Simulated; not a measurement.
# A GaN/AlN heterostructure: alignment and tunnelling, part 2 of 4

Wanted: offsets, T(E) and decay with thickness for GaN/AlN. The lead is GaN wurtzite(0001) and the layer set into it AlN wurtzite(0001), on a common net of side 3.175 Å (-1.4 % and +1.4 % against typed lattice constants near PBE's). Layer spacings come from each crystal relaxed along the normal on that net, and the joins take bond lengths estimated from both crystals. The first steps treat the bulk crystals alone. r2SCAN has lattice constants of its own, so the true strain differs.

r2SCAN DFT, plane waves, PAW files (the session's first sound run).

So far. Step 3 (The bulk crystal and its band edges, strain -0.014 …): The searched edges give 2.36 eV, as on the mesh.

**4. Relaxing along the normal, strain 0.0144, crystal AlN wurtzite(0001)**

System of this step: AlN. It takes space group P6_3mc (No. 186, hexagonal). The conventional cell has a = 3.175 Å, b = 3.175 Å, c = 4.969 Å, α = 90.00°, β = 90.00°, γ = 120.00°. Al has 4 N at 1.90 to 1.92 Å nearest. N has 4 Al at 1.90 to 1.92 Å nearest. Farther neighbours and most contacts between anions are not listed.

The crystal is held to the common net and relaxed along the normal.

Contents of input.yaml:

```yaml
crystal:
  lattice:
    - [3.175, 0.0, 0.0]
    - [-1.5875, 2.749630657, 0.0]
    - [0.0, 0.0, 4.9694792332]
  atoms:
    - { symbol: Al, position: [0.3333333333, 0.6666666667, 0.0] }
    - { symbol: "N", position: [0.3333333333, 0.6666666667, 0.382] }
    - { symbol: Al, position: [0.6666666667, 0.3333333333, 0.5] }
    - { symbol: "N", position: [0.6666666667, 0.3333333333, 0.882] }
kpoints:
  mp_grid: { grid: [8, 8, 6] }
scf:
  occupations: { method: fixed }
  max_iter: 120
hamiltonian:
  xc: r2scan
output: {}
relax:
  f_tol: 0.01
  max_steps: 40
  cell: { fix: [a, b, angles] }
```

On the command line:

```sh
$ dft run input.yaml --threads 4 --pin off --max-ram 16384MiB --backend cpu --events-out ev --progress --plain --runs-dir out
```

Numbers of over 12 decimals in the logs are rounded to 6 here.

Log:

```text
[...]
Crystal: 4 atoms, lattice volume = 43.384 Å³
Basis set: ecut = 500 eV, 1093 PW (Γ), exchange–correlation on 96×96×160 points (64 copies of the dense FFT grid, shifted against one another)
Bands: 12, of which v1, the nominal top of the filled ones, is band 8 counted from 1 (7 counted from 0)
Symmetry: 12 space group operations
[...]
k-points: 40 of 384 (time reversal used)
[...]
SCF iter   1: F=—  HF=-1856.770566 eV  |F-HF|=—  |Δ(HF+E_count)|=         —  Δρ=6.58e-3  dr2=1.89e-2  dr2_τ=2.81e-1  ethr=1.77e-3  ⟨swp⟩=5.1  Hψ=2673  notcnv=0  defer=77
[...]
SCF iter   6: F=-1856.903736 eV  HF=-1856.903736 eV  |F-HF|=3.22e-8  |Δ(HF+E_count)|=   1.31e-7  Δρ=1.33e-5  dr2=9.03e-8  dr2_τ=2.13e-9  ethr=6.25e-10  ⟨swp⟩=4.0  Hψ=1593  notcnv=0
SCF 1 converged in 6 iterations: F = -1856.903736 eV  dr2 = 9.03e-8
[...]
relax step   1: F+E_penalty+E_count = -1856.90373568 eV  Δ(F+E_penalty+E_count) = +0.000e0 eV  max|allowed force component| = 1.998e-1 eV/Å  Δτ_max = 0.0000 Å  P = -8.203 GPa  Ω = 43.384 Å³  fix = [a, b, alpha, beta, gamma]  reactions: a -11.250, b -11.250 GPa  (6 SCF iters, dr2 threshold 1.00e-7 eV, accepted)
Crystal: 4 atoms, lattice volume = 43.095 Å³
[...]
SCF iter   5: F=-1856.909807 eV  HF=-1856.909807 eV  |F-HF|=6.01e-8  |Δ(HF+E_count)|=   7.23e-7  Δρ=2.08e-5  dr2=1.37e-7  dr2_τ=5.07e-9  ethr=2.50e-9  ⟨swp⟩=2.0  Hψ=1680  notcnv=0
SCF 2 converged in 5 iterations: F = -1856.909807 eV  dr2 = 1.37e-7
[...]
relax step   2: F+E_penalty+E_count = -1856.90980742 eV  Δ(F+E_penalty+E_count) = -6.072e-3 eV  max|allowed force component| = 1.445e-1 eV/Å  Δτ_max = 0.0057 Å  P = -7.127 GPa  Ω = 43.095 Å³  energy of the carried Pulay correction = +6.449e-5 eV  fix = [a, b, alpha, beta, gamma]  reactions: a -10.561, b -10.561 GPa  (5 SCF iters, dr2 threshold 4.00e-7 eV, accepted)
Crystal: 4 atoms, lattice volume = 42.913 Å³
Basis set: ecut = 500 eV, 1091 PW (Γ), exchange–correlation on 96×96×160 points (64 copies of the dense FFT grid, shifted against one another)
[...]
SCF iter   5: F=-1856.912291 eV  HF=-1856.912291 eV  |F-HF|=1.24e-9  |Δ(HF+E_count)|=   3.25e-7  Δρ=5.99e-6  dr2=1.27e-8  dr2_τ=1.09e-9  ethr=2.50e-9  ⟨swp⟩=4.0  Hψ=1531  notcnv=0
SCF 3 converged in 5 iterations: F = -1856.912291 eV  dr2 = 1.27e-8
relax step   3: F+E_penalty+E_count = -1856.91229146 eV  Δ(F+E_penalty+E_count) = -2.484e-3 eV  max|allowed force component| = 2.329e-2 eV/Å  Δτ_max = 0.0072 Å  P = -6.537 GPa  Ω = 42.913 Å³  energy of the carried Pulay correction = +1.051e-4 eV  fix = [a, b, alpha, beta, gamma]  reactions: a -9.880, b -9.880 GPa  (5 SCF iters, dr2 threshold 4.00e-7 eV, accepted)
[...]
relax step   4: F+E_penalty+E_count = -1856.91233321 eV  Δ(F+E_penalty+E_count) = -4.175e-5 eV  max|allowed force component| = 3.079e-3 eV/Å  Δτ_max = 0.0010 Å  P = -6.579 GPa  Ω = 42.918 Å³  energy of the carried Pulay correction = +1.041e-4 eV  fix = [a, b, alpha, beta, gamma]  reactions: a -9.821, b -9.821 GPa  (4 SCF iters, dr2 threshold 5.69e-8 eV, accepted)
[...]
relax step   5: F+E_penalty+E_count = -1856.91233812 eV  Δ(F+E_penalty+E_count) = -4.913e-6 eV  max|allowed force component| = 1.511e-5 eV/Å  Δτ_max = 0.0000 Å  P = -6.541 GPa  Ω = 42.909 Å³  energy of the carried Pulay correction = +1.062e-4 eV  fix = [a, b, alpha, beta, gamma]  reactions: a -9.809, b -9.809 GPa  (3 SCF iters, dr2 threshold 2.34e-8 eV, accepted)
Basis set: ecut = 500 eV, 1091 PW (Γ), exchange–correlation on 96×96×144 points (64 copies of the dense FFT grid, shifted against one another)
[...]
SCF iter   4: F=-1856.912234 eV  HF=-1856.912234 eV  |F-HF|=3.27e-11  |Δ(HF+E_count)|=  1.18e-11  Δρ=3.69e-7  dr2=1.49e-11  dr2_τ=5.89e-12  ethr=1.00e-12  ⟨swp⟩=3.0  Hψ=2005  notcnv=0
SCF 6 converged in 4 iterations: F = -1856.912234 eV  dr2 = 1.49e-11
relax step   6: F+E_penalty+E_count = -1856.91223388 eV  Δ(F+E_penalty+E_count) = +1.042e-4 eV  max|allowed force component| = 1.393e-4 eV/Å  Δτ_max = 0.0000 Å  P = -6.539 GPa  Ω = 42.909 Å³  fix = [a, b, alpha, beta, gamma]  reactions: a -9.806, b -9.806 GPa  stress off target by 3.06e-3 GPa on what of the cell is left free  SCF on the basis re-selected at this cell (its energy is not comparable with the rows above)  (4 SCF iters)
[...]
SCF converged after 4 iterations
Free energy (F): -1856.912234 eV
[...]
Internal energy: -1856.912234 eV  (E = F + TS)
E sigma→0 (E₀):  -1856.912234 eV
Fermi energy:    6.811749 eV
[...]
--- Forces (eV/Å), atoms counted from 1 ---
  atom   1  Al     0.00000000    -0.00000000    -0.00034834
  atom   2  N     -0.00000000     0.00000000    -0.00006979
  atom   3  Al     0.00000000     0.00000000    -0.00034834
  atom   4  N      0.00000000    -0.00000000    -0.00006979
  max |Σ_I F_I| component: 8.36e-4 eV/Å
--- Stress (GPa, compression-positive) ---
       -9.806450       0.000000       0.000000
        0.000000      -9.806450       0.000000
        0.000000       0.000000      -0.003059
  P = ⅓ Tr σ = -6.5387 GPa (-65.387 kbar)
--- Relaxed structure (5 steps of the walk, 5 accepted, 1 SCFs on fresh bases) ---
[...]
cell:  # Å, volume = 42.9087 Å³
    - [3.175000, 0, 0.0]
    - [-1.587500, 2.749631, 0.0]
    - [0.0, 0.0, 4.915044]
  atoms:
    - { symbol: Al, position: [0.333333, 0.666667, -0.00279975] }
    - { symbol: N, position: [0.333333, 0.666667, 0.384800] }
    - { symbol: Al, position: [0.666667, 0.333333, 0.497200] }
    - { symbol: N, position: [0.666667, 0.333333, 0.884800] }
```

Elapsed: 6.5 s, on 4 threads of Arm Neoverse V1, shared host; peak memory 0.44 GiB.

Relaxation path:

| step | energy less that of the first step (eV) | largest force component (eV/Å) | pressure (GPa) | volume (Å³) |
| --- | --- | --- | --- | --- |
| 1 | 0.0000 | 0.1998 | -8.20 | 43.38 |
| 2 | -0.0061 | 0.1445 | -7.13 | 43.09 |
| 3 | -0.0086 | 0.0233 | -6.54 | 42.91 |
| 4 | -0.0086 | 0.0031 | -6.58 | 42.92 |
| 5 | -0.0086 | 0.0000 | -6.54 | 42.91 |
| 6* | -0.0085 | 0.0001 | -6.54 | 42.91 |

Relaxation steps marked * repeat the geometry before them on a plane-wave basis chosen anew for their cell, so energy and pressure can jump there.

Forces are held to the 12 operations that the run works with; a distortion that breaks them can't arise in this run.

| conventional cell, symmetrised | before | after | change |
| --- | --- | --- | --- |
| a (Å) | 3.175 | 3.175 | -0.0 % |
| b (Å) | 3.175 | 3.175 | -0.0 % |
| c (Å) | 4.969 | 4.915 | -1.1 % |
| volume (Å³/atom) | 10.85 | 10.73 | -1.1 % |

The atoms that moved most (Å, as changes of fractional coordinates times the final cell):

| atom | dx | dy | dz | length |
| --- | --- | --- | --- | --- |
| Al3 | 0.000 | 0.000 | -0.014 | 0.014 |
| N2 | 0.000 | 0.000 | 0.014 | 0.014 |
| N4 | 0.000 | 0.000 | 0.014 | 0.014 |
| Al1 | 0.000 | 0.000 | -0.014 | 0.014 |

The relaxed structure:

```xyz
4
Lattice="3.1750 0.0000 0.0000 -1.5875 2.7496 0.0000 0.0000 0.0000 4.9150" Properties=species:S:1:pos:R:3 pbc="T T T"
Al    0.0000    1.8331   -0.0138
N     0.0000    1.8331    1.8913
Al    1.5875    0.9165    2.4438
N     1.5875    0.9165    4.3488
```

Numbers from this step:

- free energy: -1856.9122 eV
- Fermi energy: 6.812 eV
- pressure: -6.539 GPa

The relaxation ends with a largest force component of 1.4e-4 eV/Å.

**5. The bulk crystal and its band edges, strain 0.0144, crystal AlN wurtzite(0001)**

The band edges of the next crystal.

Contents of input.yaml:

```yaml
crystal:
  lattice:
    - [3.175, 0.0, 0.0]
    - [-1.5875, 2.749630657, 0.0]
    - [0.0, 0.0, 4.9150444451]
  atoms:
    - { symbol: Al, position: [0.3333333333, 0.6666666667, -0.0027997543] }
    - { symbol: "N", position: [0.3333333333, 0.6666666667, 0.3847997543] }
    - { symbol: Al, position: [0.6666666667, 0.3333333333, 0.4972002457] }
    - { symbol: "N", position: [0.6666666667, 0.3333333333, 0.8847997543] }
kpoints:
  mp_grid: { grid: [12, 12, 6] }
  band_path: { path: [VBM, CBM], npoints: 24 }
scf:
  occupations: { method: fixed }
  max_iter: 120
hamiltonian:
  xc: r2scan
output:
  eigenvalues: true
checkpoint:
  write: AlN.run
  compress: false
  write_wavefunctions: false
```

Log:

```text
[...]
Crystal: 4 atoms, lattice volume = 42.909 Å³
Basis set: ecut = 500 eV, 1091 PW (Γ), exchange–correlation on 96×96×144 points (64 copies of the dense FFT grid, shifted against one another)
Bands: 12, of which v1, the nominal top of the filled ones, is band 8 counted from 1 (7 counted from 0)
Symmetry: 12 space group operations
[...]
k-points: 76 of 864 (time reversal used)
[...]
SCF iter   1: F=—  HF=-1856.776381 eV  |F-HF|=—  |Δ(HF+E_count)|=         —  Δρ=6.61e-3  dr2=1.87e-2  dr2_τ=2.89e-1  ethr=1.77e-3  ⟨swp⟩=5.1  Hψ=5097  notcnv=0  defer=147
[...]
SCF iter   7: F=-1856.912282 eV  HF=-1856.912282 eV  |F-HF|=3.47e-9  |Δ(HF+E_count)|=  7.80e-10  Δρ=3.82e-6  dr2=7.49e-9  dr2_τ=1.68e-10  ethr=6.25e-10  ⟨swp⟩=2.0  Hψ=1824  notcnv=0
SCF 1 converged in 7 iterations: F = -1856.912282 eV  dr2 = 7.49e-9
[...]
SCF converged after 7 iterations
Free energy (F): -1856.912282 eV
[...]
Internal energy: -1856.912282 eV  (E = F + TS)
E sigma→0 (E₀):  -1856.912282 eV
Fermi energy:    6.811650 eV
[...]
--- Band table (eV; the first three rows and the last of 76) ---
  k-point 0: bands = [... 4 lower, 5.5703, 6.3295, 6.3295, 6.8117, 11.2248, 13.5573, 18.1023, 18.1023]
  k-point 1: bands = [... 4 lower, 5.6181, 6.2104, 6.2756, 6.2756, 11.7179, 13.6396, 17.9850, 18.0571]
  k-point 2: bands = [... 4 lower, 5.7511, 5.7511, 6.1306, 6.1306, 12.6735, 13.7420, 17.6594, 18.0969]
  k-point 75: bands = [... 4 lower, 2.8078, 2.8078, 5.9646, 5.9646, 14.8218, 14.8218, 15.2100, 15.2100]
```

Run time: 4.3 s. Hardware: 4 threads; peak memory 0.42 GiB.

Numbers from this step:

| Quantity | Value |
| --- | --- |
| free energy | -1856.9123 eV |
| gap on the k-mesh | 4.413 eV |
| gap on path | 4.413 eV, by band count; negative where bands overlap |

Levels at VBM (eV): -6.01, -1.24, -1.24, -0.48, -0.48, 0.00, 4.41, 6.75.

The searched edges give 4.41 eV, as on the mesh.

**6. Transmission through the layer, stack GaN 16 / AlN 4, barrier thickness 4.93 Å**

This step: r2SCAN DFT, plane waves, PAW files; ballistic transmission by layer matching, the first crystal as both leads.

System of this step: GaN (16) / AlN (4). The cell holds 20 atoms: 10 N, 8 Ga and 2 Al. Its edges and angles: a = 3.175 Å, b = 3.175 Å, c = 25.674 Å, α = 90.0°, β = 90.0°, γ = 120.0°. Regions: 0: GaN, 16 atoms (8 N and 8 Ga); 1: AlN, 4 atoms (2 N and 2 Al). The structure's axis is c.

The layer is set into the first crystal, whose middle serves as both leads. T(E) is solved over a window about the lead's gap, at the wavevectors (0, 0).

Contents of input.yaml:

```yaml
crystal:
  lattice:
    - [3.175, 0.0, 0.0]
    - [-1.5875, 2.749630657, 0.0]
    - [0.0, 0.0, 25.6741813567]
  atoms:
    - { symbol: "N", position: [0.3333333333, 0.6666666667, 0.0] }
    - { symbol: Ga, position: [0.6666666667, 0.3333333333, 0.0250343264] }
    - { symbol: "N", position: [0.6666666667, 0.3333333333, 0.1010701014] }
    - { symbol: Ga, position: [0.3333333333, 0.6666666667, 0.1261044278] }
    - { symbol: "N", position: [0.3333333333, 0.6666666667, 0.2021402029] }
    - { symbol: Ga, position: [0.6666666667, 0.3333333333, 0.2271745293] }
    - { symbol: "N", position: [0.6666666667, 0.3333333333, 0.3032103043] }
    - { symbol: Ga, position: [0.3333333333, 0.6666666667, 0.3282446307] }
    - { symbol: "N", position: [0.3333333333, 0.6666666667, 0.4042804057] }
    - { symbol: Ga, position: [0.6666666667, 0.3333333333, 0.4293147321] }
    - { symbol: "N", position: [0.6666666667, 0.3333333333, 0.5053505072] }
    - { symbol: Ga, position: [0.3333333333, 0.6666666667, 0.5303848336] }
    - { symbol: "N", position: [0.3333333333, 0.6666666667, 0.6064206086] }
    - { symbol: Ga, position: [0.6666666667, 0.3333333333, 0.631454935] }
    - { symbol: "N", position: [0.6666666667, 0.3333333333, 0.70749071] }
    - { symbol: Ga, position: [0.3333333333, 0.6666666667, 0.7325250364] }
    - { symbol: "N", position: [0.3333333333, 0.6666666667, 0.8078385398] }
    - { symbol: Al, position: [0.6666666667, 0.3333333333, 0.8293563987] }
    - { symbol: "N", position: [0.6666666667, 0.3333333333, 0.9035581341] }
    - { symbol: Al, position: [0.3333333333, 0.6666666667, 0.925075993] }
kpoints:
  mp_grid: { grid: [12, 12, 1] }
scf:
  occupations: { method: fixed }
  max_iter: 120
hamiltonian:
  xc: r2scan
output:
  eigenvalues: true
  transmission:
    leads: [[6, 10]]
    kpoints: [[0.0, 0.0]]
    e_range: [-1.5, 4.4]
    de: 0.07
  write_potential: true
  write_density: true
  volumetric_format: npy
```

Log:

```text
[...]
Crystal: 20 atoms, lattice volume = 224.138 Å³
Basis set: ecut = 500 eV, 5643 PW (Γ), exchange–correlation on 96×96×768 points (64 copies of the dense FFT grid, shifted against one another)
Bands: 100, of which v1, the nominal top of the filled ones, is band 80 counted from 1 (79 counted from 0)
Symmetry: 6 space group operations
[...]
k-points: 19 of 144 (time reversal used)
[...]
SCF iter   1: F=—  HF=-35267.577828 eV  |F-HF|=—  |Δ(HF+E_count)|=         —  Δρ=1.16e-2  dr2=1.54e-1  dr2_τ=1.06e0  ethr=1.77e-3  ⟨swp⟩=4.6  Hψ=6537  notcnv=0  defer=321
[...]
SCF iter   8: F=-35267.959954 eV  HF=-35267.959954 eV  |F-HF|=2.73e-8  |Δ(HF+E_count)|=   1.08e-7  Δρ=4.79e-6  dr2=5.39e-8  dr2_τ=4.51e-9  ethr=6.25e-11  ⟨swp⟩=12.3  Hψ=8713  notcnv=0
SCF 1 converged in 8 iterations: F = -35267.959954 eV  dr2 = 5.39e-8
[...]
transmission: 7 of 35 steps passed
transmission: 15 of 35 steps passed
[...]
transmission: 35 of 35 steps passed
SCF converged after 8 iterations
Free energy (F): -35267.959954 eV
[...]
Internal energy: -35267.959954 eV  (E = F + TS)
E sigma→0 (E₀):  -35267.959954 eV
Fermi energy:    9.330097 eV
[...]
--- Band table (eV; the first three rows and the last of 19) ---
  k-point 0: bands = [... 76 lower, 9.0872, 9.0872, 9.3301, 9.3301, 11.6377, 12.4390, 12.7794, 13.6268, ... 16 higher]
  k-point 1: bands = [... 76 lower, 8.9340, 9.0043, 9.0279, 9.2564, 12.1472, 12.8034, 13.1435, 13.9562, ... 16 higher]
  k-point 2: bands = [... 76 lower, 8.5692, 8.7790, 8.8438, 9.0499, 13.0407, 13.4952, 13.8393, 14.4926, ... 16 higher]
  k-point 18: bands = [... 76 lower, 7.3423, 7.3649, 7.6722, 7.6903, 14.5352, 15.0731, 15.2391, 16.0678, ... 16 higher]
--- Transmission ---
  basis      : 91 plane waves across, 35 finite elements along
  points     : 1, as listed
  energies   : 85 from -1.500000 to 4.380000 eV about the Fermi level, 0.070000 eV apart; the leads are filled to 1.153818 eV, and channels, transmission and decay are at 1.160000 eV
  crystal 0  : N2Ga2, at the sites [6, 10], period 5.1898 Å, over 20.76 Å; its Hamiltonian steps by up to 226.7 meV: too much for a lead, lay more layers or, if its atoms are ordered, name the step of that order
    offset         : up to 0.0000 Å between an atom of the period and one for which it stands
    channels       : 0.000000e0 a spin
    conductance    : none, the energies end too early or step too widely for 300 K: set another output.transmission.e_range or a lower de, or, where they end at an eighth of basis.ecutwfc, a higher one
    slowest decay  : 0.1575 /Å at (0.0000, 0.0000)
  junction   : crystal 0 to crystal 0, 11.68 to 32.16 Å
    transmission   : 0.000000e0 a spin
[...]
```

It took 30 s on 4 threads; peak memory 1.4 GiB.

The run converged, but its result is set aside: the leads' potential steps by 227 meV from one period to the next, far too much for a lead.

**7. T(E) of the stack, 24 atoms**

System of this step: GaN (16) / AlN (8). The cell holds 24 atoms: 12 N, 8 Ga and 4 Al. Cell: a = 3.175 Å, b = 3.175 Å, c = 30.589 Å, α = 90.0°, β = 90.0°, γ = 120.0°. Regions: 0: GaN, 16 atoms (8 N and 8 Ga); 1: AlN, 8 atoms (4 N and 4 Al). The structure's axis is c.

A thicker layer on the same net, with the same lead.

Contents of input.yaml:

```yaml
crystal:
  lattice:
    - [3.175, 0.0, 0.0]
    - [-1.5875, 2.749630657, 0.0]
    - [0.0, 0.0, 30.5892258018]
  atoms:
    - { symbol: "N", position: [0.3333333333, 0.6666666667, 0.0] }
    - { symbol: Ga, position: [0.6666666667, 0.3333333333, 0.0210118373] }
    - { symbol: "N", position: [0.6666666667, 0.3333333333, 0.0848302644] }
    - { symbol: Ga, position: [0.3333333333, 0.6666666667, 0.1058421018] }
    - { symbol: "N", position: [0.3333333333, 0.6666666667, 0.1696605289] }
    - { symbol: Ga, position: [0.6666666667, 0.3333333333, 0.1906723662] }
    - { symbol: "N", position: [0.6666666667, 0.3333333333, 0.2544907933] }
    - { symbol: Ga, position: [0.3333333333, 0.6666666667, 0.2755026306] }
    - { symbol: "N", position: [0.3333333333, 0.6666666667, 0.3393210578] }
    - { symbol: Ga, position: [0.6666666667, 0.3333333333, 0.3603328951] }
    - { symbol: "N", position: [0.6666666667, 0.3333333333, 0.4241513222] }
    - { symbol: Ga, position: [0.3333333333, 0.6666666667, 0.4451631595] }
    - { symbol: "N", position: [0.3333333333, 0.6666666667, 0.5089815867] }
    - { symbol: Ga, position: [0.6666666667, 0.3333333333, 0.529993424] }
    - { symbol: "N", position: [0.6666666667, 0.3333333333, 0.5938118511] }
    - { symbol: Ga, position: [0.3333333333, 0.6666666667, 0.6148236884] }
    - { symbol: "N", position: [0.3333333333, 0.6666666667, 0.6780358978] }
    - { symbol: Al, position: [0.6666666667, 0.3333333333, 0.6960962898] }
    - { symbol: "N", position: [0.6666666667, 0.3333333333, 0.7583753689] }
    - { symbol: Al, position: [0.3333333333, 0.6666666667, 0.7764357609] }
    - { symbol: "N", position: [0.3333333333, 0.6666666667, 0.83871484] }
    - { symbol: Al, position: [0.6666666667, 0.3333333333, 0.856775232] }
    - { symbol: "N", position: [0.6666666667, 0.3333333333, 0.9190543111] }
    - { symbol: Al, position: [0.3333333333, 0.6666666667, 0.9371147032] }
kpoints:
  mp_grid: { grid: [12, 12, 1] }
scf:
  occupations: { method: fixed }
  max_iter: 120
hamiltonian:
  xc: r2scan
output:
  eigenvalues: true
  transmission:
    leads: [[6, 10]]
    kpoints: [[0.0, 0.0]]
    e_range: [-1.5, 4.4]
    de: 0.07
  write_potential: true
  write_density: true
  volumetric_format: npy
  elf: true
```

Log:

```text
[...]
Crystal: 24 atoms, lattice volume = 267.046 Å³
Basis set: ecut = 500 eV, 6753 PW (Γ), exchange–correlation on 96×96×900 points (64 copies of the dense FFT grid, shifted against one another)
Bands: 112, of which v1, the nominal top of the filled ones, is band 88 counted from 1 (87 counted from 0)
Symmetry: 6 space group operations
[...]
k-points: 19 of 144 (time reversal used)
[...]
SCF iter   1: F=—  HF=-37124.342472 eV  |F-HF|=—  |Δ(HF+E_count)|=         —  Δρ=1.10e-2  dr2=1.99e-1  dr2_τ=1.35e0  ethr=1.77e-3  ⟨swp⟩=4.6  Hψ=7531  notcnv=0  defer=405
[...]
SCF iter   8: F=-37124.854469 eV  HF=-37124.854469 eV  |F-HF|=2.25e-8  |Δ(HF+E_count)|=   2.91e-8  Δρ=5.12e-6  dr2=6.08e-8  dr2_τ=4.69e-9  ethr=5.68e-11  ⟨swp⟩=14.4  Hψ=10979  notcnv=0
SCF 1 converged in 8 iterations: F = -37124.854469 eV  dr2 = 6.08e-8
[...]
transmission: 7 of 42 steps passed
transmission: 15 of 42 steps passed
[...]
transmission: 42 of 42 steps passed
SCF converged after 8 iterations
Free energy (F): -37124.854469 eV
[...]
Internal energy: -37124.854469 eV  (E = F + TS)
E sigma→0 (E₀):  -37124.854469 eV
Fermi energy:    9.282682 eV
[...]
--- Band table (eV; the first three rows and the last of 19) ---
  k-point 0: bands = [... 84 lower, 8.9540, 8.9540, 9.2827, 9.2827, 11.2832, 12.0512, 12.5414, 13.2023, ... 20 higher]
  k-point 1: bands = [... 84 lower, 8.8641, 8.8895, 8.8963, 9.2057, 11.7559, 12.4374, 12.9158, 13.5405, ... 20 higher]
  k-point 2: bands = [... 84 lower, 8.4090, 8.6259, 8.7388, 8.9928, 12.6010, 13.1600, 13.6086, 14.0947, ... 20 higher]
  k-point 18: bands = [... 84 lower, 7.0855, 7.1117, 7.6657, 7.6838, 14.0039, 14.5525, 14.8366, 15.5157, ... 20 higher]
--- Transmission ---
  basis      : 91 plane waves across, 42 finite elements along
  points     : 1, as listed
[...]
channels       : 0.000000e0 a spin
[...]
slowest decay  : 0.1562 /Å at (0.0000, 0.0000)
  junction   : crystal 0 to crystal 0, 11.68 to 37.08 Å
    transmission   : 0.000000e0 a spin
[...]
```

It took 44 s on 4 threads; peak memory 1.7 GiB; 2.9 min of CPU time.

The run converged, but its result is set aside: the leads' potential steps by 385 meV from one period to the next, far too much for a lead.

(Part 2 of 4 ends here.)

[Logs are printed without paths, hosts, clocks, repeated set-up lines and the standing remarks that a program may print on its own settings, such as how far it seeks lower states.]

[Hosts, paths, dates, database ids (printed as entryN), source tags and the programs' standing remarks are cut or masked in the printed files.]
